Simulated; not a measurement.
# One crystal, many levels of theory: GeS (puckered monolayer (GeS type))

Which level of theory is worth its cost for the gap of GeS (puckered monolayer (GeS type))?

Calculated with an electronic-structure code; density functionals, hybrids and G0W0, plane waves, PAW.

### 1. Starting point

The cell holds 4 atoms: 2 Ge and 2 S. Cell: a = 3.970 Å, b = 3.705 Å, c = 28.000 Å, α = 90.0°, β = 90.0°, γ = 90.0°. Vacuum lies along c.

The structure was relaxed with LDA. The runs that relaxed it are not among those shown. The default PAW set here is soft_2. Its files were made with PBE. The Coulomb interaction is cut off across the vacuum.

### 2. LDA on the 6×6×1 mesh

The cheap functional maps the bands first; the places of the edges decide which points the dearer methods must see.

This step: DFT, LDA, plane waves, PAW.

File input.yaml:

```yaml
crystal:
  lattice:
    - [3.9697421728, 0.0, 0.0]
    - [0.0, 3.7053960299, 0.0]
    - [0.0, 0.0, 28.0]
  atoms:
    - { symbol: Ge, position: [0.0914255249, 0.0, 0.5428873897] }
    - { symbol: S, position: [0.5085744751, 0.5, 0.5407494263] }
    - { symbol: Ge, position: [0.5914255249, 0.5, 0.4571126103] }
    - { symbol: S, position: [0.0085744751, 0.0, 0.4592505737] }
  periodic: [true, true, false]
kpoints:
  mp_grid: { grid: [6, 6, 1] }
  band_path:
    path: [[0, 0, 0], [0.5, 0, 0], [0.5, 0.5, 0], [0, 0.5, 0], [0, 0, 0]]
    npoints: 10
hamiltonian:
  xc: lda
scf:
  occupations: { method: fermi_dirac, width: 0.02 }
  n_extra_bands: 5
output:
  eigenvalues: true
  forces: true
  stress: true
  write_density: true
  write_potential: true
  elf: true
  volumetric_format: npy
```

On the command line:

```bash
$ dft run input.yaml --threads 3 --pin off --max-ram 92160MiB --backend cuda --events-out ev --progress --plain --runs-dir out --devices 1 --max-vram 13GiB  # rebuilt from the run's record
```

Numbers of over 12 decimals in the logs are rounded to 6 here.

The log of the run:

```text
scf.n_extra_bands = 5 over 20 filled bands (N_el = 40.0): the run solves 25 bands
GPUs: using 1 of 1 available (devices: 1).
Engine: dft, x86_64-unknown-linux-gnu
Pseudopotentials: kind: paw
Pseudopotential: Ge, paw, valence charge 14, recommended cutoff 420 eV (normal), Ge.paw
Pseudopotential: S, paw, valence charge 6, recommended cutoff 420 eV (normal), S.paw
Functional definition: SPW92
  exchange = slater_x
  correlation = pw_c
device memory: the entry about to start is reckoned to put 2.6 GiB on a device that reports 25.7 GiB free (of which the cap on the GPU budget leaves the run 13.0 GiB)
GPU FFT provider: cuFFT
GPU libraries: cuBLAS 13.8.2, cuFFT 12.4.0, cuSOLVER 12.3.4
Crystal: 4 atoms, lattice volume = 411.865 Å³
Basis set: ecut = 420 eV, 8021 PW (Γ)
Bands: 25, of which v1, the nominal top of the filled ones, is band 20 counted from 1 (19 counted from 0)
Symmetry: 4 space group operations
Space group: Pmn21 (ITA 31), of the structure as read, at distance tolerance 7.4e-5 Å
k-points: 16 of 36 (time reversal used)
Non-local potential: Ge, projectors of the file, l = 0: 2, l = 1: 2, l = 2: 3, l = 3: 1
Non-local potential: S, projectors of the file, l = 0: 2, l = 1: 2, l = 2: 2
PAW form: soft (Blöchl's): semilocal exchange-correlation on the pseudo side does not see the compensation charge
PAW frozen core: Ge, regenerated for the run's functional, and the local potential with it (the file was generated under x = pbe(κ = 0.804, μ = 0.219515), c = pbe(β = 0.066725))
PAW frozen core: S, regenerated for the run's functional, and the local potential with it (the file was generated under x = pbe(κ = 0.804, μ = 0.219515), c = pbe(β = 0.066725))
PAW one-centre angular grid: Ge, 590 points (default); XC on 64 Gauss nodes
PAW one-centre angular grid: S, 110 points (default); XC on 64 Gauss nodes
Initial density: superposition of atomic densities (neutral atoms: chi_scale 0, normalization atom), corrected by the library's trained network
Initial wavefunctions: pseudopotential atomic-orbital guess
GPU buffer pool allocated for 129600 grid points (all kernels)
GPU transforms: local potential and band sums: pruned to the plane-wave sphere, on 27×25×192
Functional: x = slater, c = lda
SCF iter   1: F=—  HF=-10171.246937 eV  |F-HF|=—  |Δ(HF+E_count)|=         —  Δρ=2.77e-3  dr2=6.33e-2  ethr=1.77e-3  ⟨swp⟩=11.4  Hψ=2691  notcnv=0
preconditioner: auto → Resta (q_TF=auto, 1.850 Å⁻¹)  ε∞=1.8  [insulator: Δε(μ)=1.502 eV  Ē_g=9.196 eV  σ=0.020 eV  W_gap=1.00  n_scr=48 (ndim 8)  ℏωp=8.2 eV  f_vac=0.764  D(μ)=0.00/eV (n_scr^D=0)  ε∞_Penn≈1.8  vacuum switching on, ρ_ref=6.1e-3 e/Å³]
SCF iter   2: F=—  HF=-10171.228042 eV  |F-HF|=—  |Δ(HF+E_count)|=   1.89e-2  Δρ=1.19e-3  dr2=4.81e-3  ethr=1.58e-4  ⟨swp⟩=4.0  Hψ=936  notcnv=0  defer=16
SCF iter   3: F=—  HF=-10171.227123 eV  |F-HF|=—  |Δ(HF+E_count)|=   9.19e-4  Δρ=3.92e-4  dr2=7.69e-4  ethr=1.20e-5  ⟨swp⟩=2.3  Hψ=771  notcnv=0  defer=16
SCF iter   4: F=—  HF=-10171.227142 eV  |F-HF|=—  |Δ(HF+E_count)|=   1.88e-5  Δρ=1.16e-4  dr2=7.72e-5  ethr=1.92e-6  ⟨swp⟩=3.6  Hψ=926  notcnv=0  defer=16
SCF iter   5: F=—  HF=-10171.227260 eV  |F-HF|=—  |Δ(HF+E_count)|=   1.18e-4  Δρ=3.63e-5  dr2=7.51e-6  ethr=1.93e-7  ⟨swp⟩=2.8  Hψ=775  notcnv=0  defer=16
SCF iter   6: F=—  HF=-10171.227275 eV  |F-HF|=—  |Δ(HF+E_count)|=   1.53e-5  Δρ=1.14e-5  dr2=9.30e-7  ethr=1.88e-8  ⟨swp⟩=3.5  Hψ=791  notcnv=0  defer=16
SCF iter   7: F=-10171.227277 eV  HF=-10171.227277 eV  |F-HF|=5.10e-8  |Δ(HF+E_count)|=   2.00e-6  Δρ=2.79e-6  dr2=3.87e-8  ethr=2.50e-10  ⟨swp⟩=20.0  Hψ=4504  notcnv=0
SCF 1 converged in 7 iterations: F = -10171.227277 eV  dr2 = 3.87e-8
[...]
device memory: the entry about to start is reckoned to put 2.9 GiB on a device that reports 25.5 GiB free (of which the cap on the GPU budget leaves the run 13.0 GiB)
NSCF: frozen V_eff on 41 k-points
WARN: The output density's exchange-correlation potential varies sharply where the density is thin. Do not read a vacuum level from v_tot or v_xc, or from such a field of the output density. On a cell that repeats whose density bears no net charge and no dipole along the vacuum's axis use v_es (v_loc + v_h of the components); under efield.dipole_correction with no amplitude use v_es + v_field, which holds any externa [...]
SCF converged after 7 iterations
Free energy (F): -10171.227277 eV
Harris-Foulkes:  -10171.227277 eV  (|F-HF|=5.10e-8)
Internal energy: -10171.227277 eV  (E = F + TS)
E sigma→0 (E₀):  -10171.227277 eV
Fermi energy:    -4.055783 eV
--- Per-component energies (eV) ---
  E_band       = -799.412174
  E_kinetic    = 435.047245
  E_local      = -59555.417577  (includes V_loc(G=0)·N_el)
  E_nonlocal   = 893.673871
  E_hartree    = 29178.997403
  E_xc         = -342.583137
  E_vxc        = -304.908204  (∫ρ·V_xc dr)
  E_paw        = -5009.876929  (= ΣΔE_a)
  E_vpaw       = -625.803177  (= ΣTr[D̂ρ^β])
  E_aug_tail   = 0.000589  (compensation charges beyond the density's cutoff)
  E_ewald      = 24224.808209
  E_core_change = 4.123048  (= ΣΔE_core)
  E_smearing   = -0.000000  (= −TS)
  E_closure    = -0.000000  (closes the sum)
  Σ components = -10171.227277   (vs F -10171.227277, Δ=0.00e0)
--- Forces (eV/Å), atoms counted from 1 ---
  atom   1  Ge    -0.00125385     0.00000000     0.00229907
  atom   2  S      0.00125797    -0.00000000    -0.00188151
  atom   3  Ge    -0.00125385     0.00000000    -0.00229907
  atom   4  S      0.00125797    -0.00000000     0.00188151
  max |Σ_I F_I| component: 8.24e-6 eV/Å
--- 2D stress c σ (N/m, compression-positive) ---
        0.014139      -0.000000       0.000000
       -0.000000       0.021853       0.000000
        0.000000       0.000000       0.000000
  P = ½ c Tr σ = 0.0180 N/m
--- Band table (eV; the first three rows and the last of 16) ---
  k-point 0: bands = [... 16 lower, -8.5757, -6.9975, -6.9649, -5.2862, -3.3058, -2.0606, -0.9303 (-0.9303°), -0.5488, ... 1 higher]
  k-point 1: bands = [... 16 lower, -8.3282, -7.0641, -6.2149, -5.4138, -3.1827, -1.7077, -1.2395 (-1.2395°), -1.0604, ... 1 higher]
  k-point 2: bands = [... 16 lower, -7.7583, -6.9350, -5.8447, -5.3426, -3.2582, -2.6115, -2.5019, -1.6874, ... 1 higher]
  k-point 15: bands = [... 16 lower, -9.0570, -9.0570, -6.7780, -6.7780, -1.2561, -1.2561, 0.5800, 0.5800, ... 1 higher]
  ° read free of the cell's end (the report's vacuum.weakly_bound_levels)
```

Elapsed: 16 s, on 1 × NVIDIA H100 80GB HBM3 (shared by 6 runs) with 3 threads of AMD EPYC 7R13 (Zen 3), shared host; peak memory 1 GiB.

Reading the cycles: dr2 is the Hartree energy of the density residual (eV), the measure of convergence; HF is the Harris–Foulkes estimate of the energy, which meets the free energy F at convergence.

Numbers from this step:

| Quantity | Value |
| --- | --- |
| filled bands | 20 |
| gap | 1.173 eV |
| valence top at | k = (0.400, 0.000, 0.000) |
| conduction bottom at | k = (0.000, 0.400, 0.000) |
| least direct gap | 1.364 eV |
| cell height | 28.00 Å |
| thickness between outer atoms | 2.402 Å |
| ionisation potential (top face) | 4.680 eV |
| electron affinity (top face) | 3.507 eV |

The gap is indirect, with the least direct gap 0.19 eV higher.

### 3. LDA+SOC on the 6×6×1 mesh

The many-body steps leave out spin-orbit coupling, so its effect is taken from a two-component run, with twice the bands.

This step: DFT, LDA with spin-orbit coupling, plane waves, PAW.

Edit input.yaml of step 2 so:

```diff
@@ -20,3 +20,6 @@
   occupations: { method: fermi_dirac, width: 0.02 }
-  n_extra_bands: 5
+  n_extra_bands: 10
+magnetization:
+  noncollinear: true
+  spin_orbit: true
 output:
```

The log of the run:

```text
[...]
GPUs: using 1 of 1 available (devices: 1).
[...]
non-collinear run that drives no moment, with spin-orbit: no starting moment large enough to seed its density (crystal.atoms[].spin), no starting occupations that ask for one, no magnetisation constraint and no magnetic field, so the semilocal B_xc is pinned to zero
[...]
GPU FFT provider: cuFFT
GPU libraries: cuBLAS 13.8.2, cuFFT 12.4.0, cuSOLVER 12.3.4
Crystal: 4 atoms, lattice volume = 411.865 Å³
Basis set: ecut = 420 eV, 8021 PW (Γ)
Bands: 50, of which v1, the nominal top of the filled ones, is band 40 counted from 1 (39 counted from 0)
Symmetry: 4 space group operations + 4 with time reversal
[...]
k-points: 16 of 36 (time reversal used)
Projection manifold: j_resolved (fully-relativistic pseudo-atomic orbitals)
[...]
atom   2  S     -0.00038479     0.00000000    -0.00292322
  atom   3  Ge     0.00038267     0.00000000    -0.00081676
  atom   4  S     -0.00038479     0.00000000     0.00292322
  max |Σ_I F_I| component: 4.25e-6 eV/Å
--- 2D stress c σ (N/m, compression-positive) ---
        0.011408      -0.000000       0.000000
       -0.000000       0.015871       0.000000
        0.000000       0.000000       0.000000
  P = ½ c Tr σ = 0.0136 N/m
--- Band table (eV; the first three rows and the last of 16) ---
  k-point 0: bands = [... 36 lower, -6.9401, -6.9401, -5.2860, -5.2860, -3.3095, -3.3095, -2.0621, -2.0621, ... 6 higher]
  k-point 1: bands = [... 36 lower, -6.2495, -6.1850, -5.4160, -5.4099, -3.1881, -3.1872, -1.7694, -1.6485 (-1.6485°), ... 6 higher]
  k-point 2: bands = [... 36 lower, -5.8534, -5.8403, -5.3560, -5.3286, -3.2916, -3.2411, -2.6425, -2.6154, ... 6 higher]
  k-point 15: bands = [... 36 lower, -6.7937, -6.7937, -6.7637, -6.7637, -1.2673, -1.2673, -1.2521, -1.2521, ... 6 higher]
  ° read free of the cell's end (the report's vacuum.weakly_bound_levels)
[key lines of the parts left out:]
SCF converged after 8 iterations
Magnetization: |M| = 0.0000 μB,  M = (+0.0000, +0.0000, +0.0000) μB
Free energy (F): -10171.415296 eV
Fermi energy:    -4.059414 eV
```

Run time: 13 s. Hardware: 1 × NVIDIA H100 80GB HBM3 (shared by 6 runs) with 3 threads; peak memory 1.7 GiB; 30 s of CPU time.

Numbers from this step:

```yaml
filled_bands: 40
gap: 1.137 eV
valence_top_at: k = (0.400, 0.000, 0.000)
conduction_bottom_at: k = (0.000, 0.400, 0.000)
least_direct_gap: 1.356 eV
cell_height: 28.00 Å
thickness_between_outer_atoms: 2.402 Å
ionisation_potential_top_face: 4.680 eV
electron_affinity_top_face: 3.544 eV
```

The gap stands −0.04 eV against LDA.

### 4. HSE06 on the 6×6×1 mesh

The screened hybrid is the usual rung above semilocal functionals: a quarter of exact exchange, cut off beyond a few ångström.

This step: DFT, HSE06, plane waves, PAW.

File input.yaml:

```yaml
crystal:
  lattice:
    - [3.9697421728, 0.0, 0.0]
    - [0.0, 3.7053960299, 0.0]
    - [0.0, 0.0, 28.0]
  atoms:
    - { symbol: Ge, position: [0.0914255249, 0.0, 0.5428873897] }
    - { symbol: S, position: [0.5085744751, 0.5, 0.5407494263] }
    - { symbol: Ge, position: [0.5914255249, 0.5, 0.4571126103] }
    - { symbol: S, position: [0.0085744751, 0.0, 0.4592505737] }
  periodic: [true, true, false]
kpoints:
  mp_grid: { grid: [6, 6, 1] }
  band_path:
    path:
      - [0.0, 0.0, 0.0]
      - [0.5, 0.0, 0.0]
      - [0.5, 0.5, 0.0]
      - [0.0, 0.5, 0.0]
      - [0.4, 0.0, 0.0]
      - [0.0, 0.4, 0.0]
    npoints: 1
hamiltonian:
  xc: hse06
scf:
  occupations: { method: fixed }
  n_extra_bands: 5
  convergence: { dr2_threshold: 1.0e-10 }
output:
  eigenvalues: true
```

The log of the run:

```text
[...]
GPUs: using 1 of 1 available (devices: 1).
[...]
davidson cushion auto → on  (no smearing: the cushion is to keep the highest requested band from converging to the state above it; pin scf.eigensolver.cushion to override)
[...]
GPU FFT provider: cuFFT
GPU libraries: cuBLAS 13.8.2, cuFFT 12.4.0, cuSOLVER 12.3.4
Crystal: 4 atoms, lattice volume = 411.865 Å³
Basis set: ecut = 420 eV, 8021 PW (Γ)
[...]
k-point 0: bands = [... 16 lower, -9.1992, -7.4439, -7.4392, -5.5479, -2.7676, -1.4877, -0.4023, -0.1145, ... 1 higher]
  k-point 1: bands = [... 16 lower, -8.8762, -7.5687, -6.4700, -5.6886, -2.6087, -1.0110, -0.5698, -0.3473, ... 1 higher]
  k-point 2: bands = [... 16 lower, -8.2773, -7.4526, -6.0732, -5.4825, -2.6876, -1.9829, -1.8764, -0.9973, ... 1 higher]
  k-point 15: bands = [... 16 lower, -9.6854, -9.6854, -7.2053, -7.2053, -0.5516, -0.5516, 1.2656, 1.2656, ... 1 higher]
  the weakly bound empty levels are not read free of the cell's end (exact_exchange)
[key lines of the parts left out:]
Free energy (F): -10397.426081 eV
Fermi energy:    -4.884607 eV
```

The job ended after 42 s (1 × NVIDIA H100 80GB HBM3 (shared by 6 runs) with 3 threads; peak memory 1.7 GiB; 55 s of CPU time).

This step gave:

```
gap                             : 1.771 eV
valence top at                  : k = (0.400, 0.000, 0.000)
conduction bottom at            : k = (0.000, 0.400, 0.000)
least direct gap                : 1.962 eV
ionisation potential (top face) : 4.723 eV
electron affinity (top face)    : 2.952 eV
```

The gap stands +0.60 eV against LDA.

### 5. PBE0 on the 6×6×1 mesh

PBE0 differs from HSE06 by long-range exchange, so the pair shows what that tail is worth.

This step: DFT, PBE0, plane waves, PAW.

Edit input.yaml of step 4 so:

```diff
@@ -23,3 +23,3 @@
 hamiltonian:
-  xc: hse06
+  xc: pbe0
 scf:
@@ -27,3 +27,2 @@
   n_extra_bands: 5
-  convergence: { dr2_threshold: 1.0e-10 }
 output:
```

The log of the run:

```text
[...]
GPUs: using 1 of 1 available (devices: 1).
[...]
GPU FFT provider: cuFFT
GPU libraries: cuBLAS 13.8.2, cuFFT 12.4.0, cuSOLVER 12.3.4
Crystal: 4 atoms, lattice volume = 411.865 Å³
Basis set: ecut = 420 eV, 8021 PW (Γ)
Bands: 25, of which v1, the nominal top of the filled ones, is band 20 counted from 1 (19 counted from 0)
Symmetry: 4 space group operations
[...]
k-points: 16 of 36 (time reversal used)
[...]
k-point 0: bands = [... 16 lower, -9.5897, -7.8287, -7.8122, -5.9125, -2.4197, -1.1324, -0.1800, 0.2265, ... 1 higher]
  k-point 1: bands = [... 16 lower, -9.2701, -7.9419, -6.8294, -6.0548, -2.2583, -0.6517, -0.1997, -0.0138, ... 1 higher]
  k-point 2: bands = [... 16 lower, -8.6596, -7.8130, -6.4387, -5.8091, -2.3615, -1.6266, -1.5400, -0.6360, ... 1 higher]
  k-point 15: bands = [... 16 lower, -10.0890, -10.0890, -7.5859, -7.5859, -0.1840, -0.1840, 1.6323, 1.6323, ... 1 higher]
  the weakly bound empty levels are not read free of the cell's end (exact_exchange)
[key lines of the parts left out:]
Free energy (F): -10397.793359 eV
Fermi energy:    -5.193594 eV
```

It took 35 s on 1 × NVIDIA H100 80GB HBM3 (shared by 6 runs) with 3 threads; peak memory 1.7 GiB; 45 s of CPU time.

Numbers from this step:

```yaml
gap: 2.365 eV
valence_top_at: k = (0.400, 0.000, 0.000)
conduction_bottom_at: k = (0.000, 0.400, 0.000)
least_direct_gap: 2.537 eV
ionisation_potential_top_face: 5.008 eV
electron_affinity_top_face: 2.643 eV
```

The gap stands +1.19 eV against LDA.

(Continued in part 2 of 2.)

[Paths, hosts, dates, memory and timing lines, banners, echoed tables and standing remarks are left out of the program output.]

[Logs are printed without paths, hosts, clocks, repeated set-up lines and the standing remarks that a program may print on its own settings, such as how far it seeks lower states.]

[Runs of the session that timed out or met a known fault of the program may be left out.]

[Cells called generated may have been cut or substituted from an entry of the Crystallography Open Database or the Materials Project.]

[Hosts, paths, dates, database ids (printed as entryN), source tags and the programs' standing remarks are cut or masked in the printed files.]
